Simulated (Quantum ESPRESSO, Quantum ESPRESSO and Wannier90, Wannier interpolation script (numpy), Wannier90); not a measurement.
# 1T MnS2 monolayer: anisotropy of the anomalous Hall effect

The moments of 1T MnS2 monolayer are set along different axes. Does the Hall vector follow them, and does its size change?

Method: PBE with U = 4 eV on Mn, plane waves, spinors with spin–orbit coupling; Wannier interpolation, in Quantum ESPRESSO and Wannier90.

### 1. The structure

The cell holds 3 atoms: 1 Mn and 2 S. Its edges and angles: a = 3.348 Å, b = 3.348 Å, c = 15.820 Å, α = 90.0°, β = 90.0°, γ = 120.0°. own sheet built from covalent radii, 13 A of vacuum; start for a relaxation. Vacuum lies along c.

 

### 2. Coarse relaxation

The built sheet is only a guess, so atoms and in-plane cell are relaxed first, cheaply: no spin–orbit coupling and a coarse mesh. The height of the cell is held.

Input file relax.in:

```
&control
  calculation = 'vc-relax', prefix = 'w', outdir = './tmp', pseudo_dir = './pseudo', forc_conv_thr = 2e-03, etot_conv_thr = 1e-5, nstep = 45
/
&system
  ibrav = 0, nat = 3, ntyp = 2
  ecutwfc = 86
  occupations = 'smearing', smearing = 'fd', degauss = 0.003675
  nspin = 2
  starting_magnetization(1) = 0.400
/
&electrons
  conv_thr = 1e-09, mixing_beta = 0.4, electron_maxstep = 100
/
&ions
/
&cell
  cell_dofree = '2Dxy', press_conv_thr = 2.0
/
CELL_PARAMETERS angstrom
 3.3476800000 0.0000000000 0.0000000000
 -1.6738400000 2.8991760000 0.0000000000
 0.0000000000 0.0000000000 15.8200000000
ATOMIC_SPECIES
 Mn 1.0 Mn.upf
 S 1.0 S.upf
ATOMIC_POSITIONS crystal
 Mn 0.0000000000 0.0000000000 0.5000000000
 S 0.3333333300 0.6666666700 0.5889949700
 S 0.6666666700 0.3333333300 0.4110050300
K_POINTS automatic
 6 6 1 0 0 0
HUBBARD ortho-atomic
 U Mn-3d 4.0
```

On the command line:

```bash
$ OMP_NUM_THREADS=1 mpirun -n 4 pw.x -nk 4 -in relax.in > relax.out
```

The log of the run:

```text
[excerpt: banner, timings and solver notes left out]
Program PWSCF v.7.5 starts
     bravais-lattice index     =            0
     lattice parameter (alat)  =       6.3262  a.u.
     unit-cell volume          =    1036.1475 (a.u.)^3
     number of atoms/cell      =            3
     number of atomic types    =            2
     number of electrons       =        27.00
     number of Kohn-Sham states=           18
[...]
Called by h_psi:
                                        0.00s GPU  (    1839 calls)
     General routines
     Parallel routines
     Hubbard U routines
=------------------------------------------------------------------------------=
   JOB DONE.
=------------------------------------------------------------------------------=
=------------------------------------------------------------------------------=
   JOB DONE.
=------------------------------------------------------------------------------=
[key lines of the parts left out:]
!    total energy              =    -261.94916145 Ry
total magnetization       =     3.00 Bohr mag/cell
the Fermi energy is    -1.1539 ev
convergence has been achieved in  15 iterations
```

The job ended after 5.1 min (4 MPI ranks of Arm Neoverse V1, shared host).

Over 10 geometries the lattice constant goes from 3.348 to 3.474 Å and the thickness between the outer atoms from 2.82 to 2.65 Å; the total force ends at 0.0016 eV/Å.

### 3. Relaxation

A finer mesh and a tighter force limit carry the relaxation on; a new start also renews the basis for the changed cell.

Input file relax.in:

```
&control
  calculation = 'vc-relax', prefix = 'w', outdir = './tmp', pseudo_dir = './pseudo', forc_conv_thr = 4e-04, etot_conv_thr = 1e-5, nstep = 45
/
&system
  ibrav = 0, nat = 3, ntyp = 2
  ecutwfc = 86
  occupations = 'smearing', smearing = 'fd', degauss = 0.003675
  nspin = 2
  starting_magnetization(1) = 0.400
/
&electrons
  conv_thr = 1e-09, mixing_beta = 0.4, electron_maxstep = 100
/
&ions
/
&cell
  cell_dofree = '2Dxy', press_conv_thr = 0.5
/
CELL_PARAMETERS angstrom
 3.4740076585 0.0000000000 0.0000000000
 -1.7370038293 3.0085788852 0.0000000000
 0.0000000000 0.0000000000 15.8200000000
ATOMIC_SPECIES
 Mn 1.0 Mn.upf
 S 1.0 S.upf
ATOMIC_POSITIONS crystal
 Mn -0.0000000000 -0.0000000000 0.5000000000
 S 0.3333333333 0.6666666667 0.5838088898
 S 0.6666666667 0.3333333333 0.4161911102
K_POINTS automatic
 7 7 1 0 0 0
HUBBARD ortho-atomic
 U Mn-3d 4.0
```

The log of the run:

```text
[excerpt: banner, timings and solver notes left out]
[banner, memory and clock lines left out]
     bravais-lattice index     =            0
     lattice parameter (alat)  =       6.5649  a.u.
     unit-cell volume          =    1115.8229 (a.u.)^3
     number of atoms/cell      =            3
     number of atomic types    =            2
     number of electrons       =        27.00
[...]
total   stress  (Ry/bohr**3)                   (kbar)     P=       -0.24
   0.00000175   0.00000000  -0.00000000            0.26        0.00       -0.00
   0.00000000   0.00000175  -0.00000000            0.00        0.26       -0.00
  -0.00000000  -0.00000000  -0.00000847           -0.00       -0.00       -1.25
     XML data file, charge density, pseudopotentials, collected wavefunctions
                                        0.00s GPU  (    1660 calls)
     Hubbard U routines
     Hubbard U routines
[key lines of the parts left out:]
!    total energy              =    -261.95054039 Ry
total magnetization       =     3.00 Bohr mag/cell
the Fermi energy is    -1.2887 ev
convergence has been achieved in  15 iterations
```

Wall time 4.7 min (4 MPI ranks).

Over 10 geometries the lattice constant goes from 3.474 to 3.498 Å and the thickness between the outer atoms from 2.65 to 2.64 Å; the total force ends at 0.0022 eV/Å.

### 4. SCF on spinors, Quantum ESPRESSO

Without spin–orbit coupling the anomalous Hall conductivity of a collinear magnet vanishes, so the run uses two-component states. It also sets the energy scale for the windows of the Wannier step. With the coupling on, the direction of the moments lowers the symmetry and decides which components may be finite.

Starting order: parallel moments, majority spin along (0.00, 0.00, 1.00).

Input file scf.in:

```
&control
  calculation = 'scf', prefix = 'w', outdir = './tmp', pseudo_dir = './pseudo'
/
&system
  ibrav = 0, nat = 3, ntyp = 2
  ecutwfc = 66
  occupations = 'smearing', smearing = 'mv', degauss = 0.009996
  nbnd = 39
  noncolin = .true., lspinorb = .true.
  starting_magnetization(1) = 0.400, angle1(1) = 0.0000, angle2(1) = 0.0000
/
&electrons
  conv_thr = 1e-09, mixing_beta = 0.4, mixing_mode = 'plain', electron_maxstep = 100
/
CELL_PARAMETERS angstrom
 3.49775480 0.00000000 0.00000000
 -1.74887740 3.02914451 0.00000000
 0.00000000 0.00000000 15.82000000
ATOMIC_SPECIES
 Mn 1.0 Mn.upf
 S 1.0 S.upf
ATOMIC_POSITIONS crystal
 Mn 0.00000000 0.00000000 0.50000000
 S 0.33333333 0.66666667 0.58333986
 S 0.66666667 0.33333333 0.41666014
K_POINTS automatic
 7 7 1 0 0 0
HUBBARD ortho-atomic
 U Mn-3d 4.0
```

On the command line:

```bash
$ OMP_NUM_THREADS=1 mpirun -n 4 pw.x -nk 4 -in scf.in > scf.out
```

The log of the run:

```text
[excerpt: banner, timings and solver notes left out]
[banner, memory and clock lines left out]
     bravais-lattice index     =            0
     lattice parameter (alat)  =       6.6098  a.u.
     unit-cell volume          =    1131.1298 (a.u.)^3
     number of atoms/cell      =            3
     number of atomic types    =            2
     number of electrons       =        27.00
[...]
Note: The following floating-point exceptions are signalling: IEEE_UNDERFLOW_FLAG
Note: The following floating-point exceptions are signalling: IEEE_UNDERFLOW_FLAG
Note: The following floating-point exceptions are signalling: IEEE_UNDERFLOW_FLAG
Note: The following floating-point exceptions are signalling: IEEE_UNDERFLOW_FLAG
Note: The following floating-point exceptions are signalling: IEEE_UNDERFLOW_FLAG
Note: The following floating-point exceptions are signalling: IEEE_UNDERFLOW_FLAG
[key lines of the parts left out:]
total magnetization       =    -0.00     0.00     3.00 Bohr mag/cell
!    total energy              =    -261.86783379 Ry
the Fermi energy is    -1.2575 ev
convergence has been achieved in  14 iterations
```

Elapsed: 56 s, on 4 MPI ranks.

This step gave:

| Property | Result |
| --- | --- |
| Fermi energy | -1.258 eV |
| magnetization | 0, 0, 3 μB |
| absolute magnetization | 4.93 μB |

The run ends ferromagnetic, in the typed pattern.

### 5. States on the Wannier mesh

This interface needs every point of a uniform mesh, without symmetry, and many empty states for the outer window.

Input file nscf.in:

```
&control
  calculation = 'nscf', prefix = 'w', outdir = './tmp', pseudo_dir = './pseudo', verbosity = 'low'
/
&system
  ibrav = 0, nat = 3, ntyp = 2
  ecutwfc = 66
  occupations = 'smearing', smearing = 'mv', degauss = 0.009996
  nbnd = 102
  noncolin = .true., lspinorb = .true.
  starting_magnetization(1) = 0.400, angle1(1) = 0.0000, angle2(1) = 0.0000
  nosym = .true., noinv = .true.
/
&electrons
  conv_thr = 1e-09, mixing_beta = 0.4, mixing_mode = 'plain', electron_maxstep = 100, diago_full_acc = .true.
/
CELL_PARAMETERS angstrom
 3.49775480 0.00000000 0.00000000
 -1.74887740 3.02914451 0.00000000
 0.00000000 0.00000000 15.82000000
ATOMIC_SPECIES
 Mn 1.0 Mn.upf
 S 1.0 S.upf
ATOMIC_POSITIONS crystal
 Mn 0.00000000 0.00000000 0.50000000
 S 0.33333333 0.66666667 0.58333986
 S 0.66666667 0.33333333 0.41666014
K_POINTS crystal
25
 0.0000000000 0.0000000000 0.0000000000 0.04000000
 0.0000000000 0.2000000000 0.0000000000 0.04000000
 0.0000000000 0.4000000000 0.0000000000 0.04000000
 ... (the rest of the uniform mesh)
HUBBARD ortho-atomic
 U Mn-3d 4.0
```

On the command line:

```bash
$ OMP_NUM_THREADS=1 mpirun -n 4 pw.x -nk 4 -in nscf.in > nscf.out
```

The log of the run:

```text
[excerpt: banner, timings and solver notes left out]
[banner, memory and clock lines left out]
     bravais-lattice index     =            0
     lattice parameter (alat)  =       6.6098  a.u.
     unit-cell volume          =    1131.1298 (a.u.)^3
     number of atoms/cell      =            3
     number of atomic types    =            2
     number of electrons       =        27.00
     number of Kohn-Sham states=          102
     kinetic-energy cutoff     =      66.0000  Ry
     charge density cutoff     =     264.0000  Ry
[...]
Hubbard U routines
Note: The following floating-point exceptions are signalling: IEEE_UNDERFLOW_FLAG
Note: The following floating-point exceptions are signalling: IEEE_UNDERFLOW_FLAG
Note: The following floating-point exceptions are signalling: IEEE_UNDERFLOW_FLAG
Note: The following floating-point exceptions are signalling: IEEE_UNDERFLOW_FLAG
Note: The following floating-point exceptions are signalling: IEEE_UNDERFLOW_FLAG
Note: The following floating-point exceptions are signalling: IEEE_UNDERFLOW_FLAG
Note: The following floating-point exceptions are signalling: IEEE_UNDERFLOW_FLAG
[key lines of the parts left out:]
the Fermi energy is    -1.3097 ev
```

Elapsed: 7.5 min, on 4 MPI ranks; 30 min of CPU time.

### 6. Overlaps, projections and spin matrices

Overlaps between neighbouring points give spreads and the position operator; the spin matrices serve the spin current.

Input file pw2wan.in:

```
&inputpp
  outdir = './tmp', prefix = 'w', seedname = 'w'
  write_mmn = .true., write_amn = .true., write_spn = .true., spn_formatted = .true.
/
```

On the command line:

```bash
$ OMP_NUM_THREADS=1 mpirun -n 4 pw2wannier90.x -in pw2wan.in > pw2wannier90.out
```

The log of the run:

```text
[excerpt: banner, timings and solver notes left out]
[banner, memory and clock lines left out]
     Reading nscf_save data
     ./tmp/w.save/
     IMPORTANT: XC functional enforced from input :
     Exchange-correlation= PBE
                           (   1   4   3   4   0   0   0)
     Any further DFT definition will be discarded
     Please, verify this is what you really want
     Reading collected, re-writing distributed wavefunctions
      Spin CASE ( non-collinear )
  Wannier mode is: standalone
  -----------------
  *** Reading nnkp
  -----------------
[...]
0.000000    0.000000    2.261451  2  1  1    1.000000
[... cut ...]
  *** Compute  A projections
  Number of local k points =       25
  AMN calculated
  ---------------
  *** Compute  M
  ---------------
  Number of local k points =       25
  MMN calculated
  ------------------
  *** Compute  Spin
  ------------------
  Number of local k points =       25
  SPIN calculated
  *** Orbital terms are not computed
  *** SHC terms are not computed
  ----------------
  *** Write bands
  ----------------
  *** Plot info is not printed
  *** Parity info is not printed
  ------------
  *** Stop pp
  ------------
     Internal routines:
     Internal routines:
```

Run time: 47 s. Hardware: 4 MPI ranks.

### 7. Wannier90

Wannier90 first disentangles the subspace, then fixes the gauge.

Input file w.win:

```
num_wann = 28
num_bands = 94
exclude_bands = 1-8
dis_win_max = 19.69
dis_froz_max = 1.86
dis_num_iter = 200
dis_conv_tol = 1e-7
dis_mix_ratio = 0.8
num_iter = 200
conv_tol = 1e-6
conv_window = 4
num_print_cycles = 50
guiding_centres = true
spinors = true
spn_formatted = true
write_u_matrices = true
begin projections
f=0.000000,0.000000,0.500000:s;d
f=0.333333,0.666667,0.583340:s;p
f=0.666667,0.333333,0.416660:s;p
end projections
begin unit_cell_cart
ang
 3.49775480 0.00000000 0.00000000
 -1.74887740 3.02914451 0.00000000
 0.00000000 0.00000000 15.82000000
end unit_cell_cart
begin atoms_frac
Mn 0.00000000 0.00000000 0.50000000
S 0.33333333 0.66666667 0.58333986
S 0.66666667 0.33333333 0.41666014
end atoms_frac
mp_grid = 5 5 1
begin kpoints
 0.0000000000 0.0000000000 0.0000000000
 0.0000000000 0.2000000000 0.0000000000
 0.0000000000 0.4000000000 0.0000000000
 ... (the rest of the uniform mesh)
end kpoints
```

On the command line:

```bash
$ OMP_NUM_THREADS=1 mpirun -n 4 wannier90.x w > wannier90.out
```

The log of the run:

```text
[excerpt: banners, tables of k-points and intermediate centres left out]
                                    SYSTEM
                                    ------
                              Lattice Vectors (Ang)
                    a_1     3.497755   0.000000   0.000000
                    a_2    -1.748877   3.029145   0.000000
                    a_3     0.000000   0.000000  15.820000
                   Unit Cell Volume:     167.61614  (Ang^3)
                        Reciprocal-Space Vectors (Ang^-1)
                    b_1     1.796348   1.037122  -0.000000
[...]
 All done: wannier90 exiting
```

Numbers from this step:

```yaml
gauge_invariant_spread: 25.92 Å²
diagonal_spread: 0.009930 Å²
off_diagonal_spread: 4.526 Å²
total_spread: 30.46 Å²
```

Interpolated by postw90 (geninterp) along a path through the zone, the model misses the run's bands near the Fermi energy by 11 meV r.m.s. (44 meV at most).

### 8. Interpolation on dense meshes

Now the model is summed over the zone. Several meshes show the convergence; the finer ones use the symmetry of the state to skip equivalent points.

A script takes Wannier90's subspace and gauge as they are, with no iterations of its own, and reads the exact spin matrices. Pairs of states closer than 0.02 eV are damped in the spin and orbital sums (the key broadening serves the optics alone). Meshes are rounded to multiples of the Wannier mesh, and the results are averaged over the point group, which imposes its zeros and equalities. The cell holds 15.8 Å along the normal, vacuum included. Logs give S/cm of that cell; tables and results give the sheet's conductance, and components with a current or field along the normal have no meaning. The axis is that of the majority spin, which the programs print as a positive magnetization.

Input file berry.in:

```
seed = w
model = wannier90
reduce_mesh = true
fermi_energy = -1.22311
temperature = 300
threads = 4
moments = 0.000 0.000 3.686  0.000 -0.000 -0.353  0.000 -0.000 -0.353
meshes = 55 55 1  115 115 1  175 175 1
outer_window = -15.38 19.69
frozen_window = -15.38 1.86
broadening = 0.05
plane = -0.5 -0.5 -0.0  1 0 0  0 1 0
plane_points = 61
filled_bands = 19
```

On the command line:

```bash
$ python berry.py berry.in
```

The log of the run:

```text
Wannier interpolation of Berry-phase quantities

 bands 94, functions 28, k-points 25 (5 5 1), neighbours 8
 states in the outer window: 78 to 92; frozen: 24 to 24
 subspace: Omega_I = 25.9213 A^2 [...]; least singular value of the projections 3.89e-01; [...]; share on the trial orbitals 0.9754
 total spread 30.4575 A^2
   n      centre (A)                     spread (A^2)
   1    0.0000    0.0000    7.9100     2.2721
   2    0.0000    0.0000    7.9100     2.4569
   3    0.0000    0.0000    7.9100     0.5678
   4    0.0000    0.0000    7.9100     0.9493
   5    0.0000    0.0000    7.9100     0.5788
   6    0.0000    0.0000    7.9100     0.7741
[...]
sums are averaged over 12 operations of the point group (6 with time reversal)
 model ready after 1 s

 anomalous Hall conductivity at the Fermi level (S/cm)
   mesh            T = 0: yz          zx          xy    |  T: yz          zx          xy       seconds   points summed
   55   55    1          0.0         0.0        -3.3  |         0.0         0.0        -4.8       1.3      3025
  115  115    1          0.0         0.0        -3.8  |         0.0         0.0        -4.9       0.6      1400
  175  175    1          0.0         0.0        -3.8  |         0.0         0.0        -4.9       1.5      3000
 mesh 55 55 1: spin Hall z:xy x:yz y:zx       2.7      -1.3      -1.1; orbital    -297.5    -130.8    -156.3; Nernst   0.000   0.000  -0.018
 mesh 115 115 1: spin Hall z:xy x:yz y:zx       2.7      -1.3      -1.1; orbital    -297.2    -130.8    -156.2; Nernst   0.000   0.000  -0.017
 mesh 175 175 1: spin Hall z:xy x:yz y:zx       2.7      -1.3      -1.1; orbital    -297.3    -130.8    -156.3; Nernst   0.000   0.000  -0.018
 largest part removed by the averaging on the shifted mesh 55 55 1 (noise of model and mesh): ahc 0, shc 0, ohc 3

 at the Fermi level, T = 300 K: states below 19.046, density of states 0.887 /eV a cell
 anomalous Nernst conductivity yz zx xy (A/(m K)):     0.000     0.000    -0.018
 plasma energies xx yy zz (eV):    0.956    0.956    0.000
 spin moment of the model (muB):    0.000    0.000    3.045
 orbital moment about the atoms (muB):   0.0000   0.0000   0.0045
 spin Hall conductivity ((hbar/e) S/cm); rows current, columns field
   x         0.2        0.0        0.0
             0.0       -0.2       -1.3
             0.0        1.1        0.0
   y         0.0       -0.2        1.3
            -0.2        0.0        0.0
            -1.1        0.0        0.0
   z         0.0        2.7        0.0
            -2.7        0.0        0.0
             0.0        0.0        0.0
 orbital (atom-centred) Hall conductivity ((hbar/e) S/cm); rows current, columns field
   x        20.9        0.0        0.0
             0.0      -20.9     -130.8
             0.0      156.3        0.0
   y         0.0      -20.9      130.8
           -20.9        0.0        0.0
          -156.3        0.0        0.0
   z         0.0     -297.3        0.0
           297.3        0.0        0.0
             0.0        0.0        0.0
[...]
curvature map on 61 x 61 points: largest |Omega| x y z (A^2)        0.2        0.2        1.8

 hybrid Wannier centres of the lowest 19 bands of the model
   normal  place   least direct gap (eV)   Chern number
   b3      0.0          0.570                  0

 done after 7 s
```

Wall time 7.5 s (4 threads); peak memory 0.19 GiB; 16 s of CPU time.

The coarse mesh showed a gap, so the Fermi energy was left as typed; on the dense mesh the bands cross it and the electron count is off, so these sums are not taken as properties.

This step gave:

```
least singular value of the projections            : 0.3888
miss along the path near the Fermi energy, r.m.s.  : 0.0108 eV
miss along the path near the Fermi energy, largest : 0.0443 eV
```

[end of part 1 of 2]

[Logs and program files are shortened in this print: banners, set-up blocks, solver, clock and traceback lines can be left out without a mark of their own.]

[Logs are printed without paths, hosts, clocks, repeated set-up lines and the standing remarks that a program may print on its own settings, such as how far it seeks lower states.]

[Hosts, paths, dates, database ids (printed as entryN), source tags and the programs' standing remarks are cut or masked in the printed files.]

[Where a cell is said to come from a database of computed structures, the database is the Materials Project.]

[Lattice constants of own cells that a recipe calls measured were typed without a cited source.]
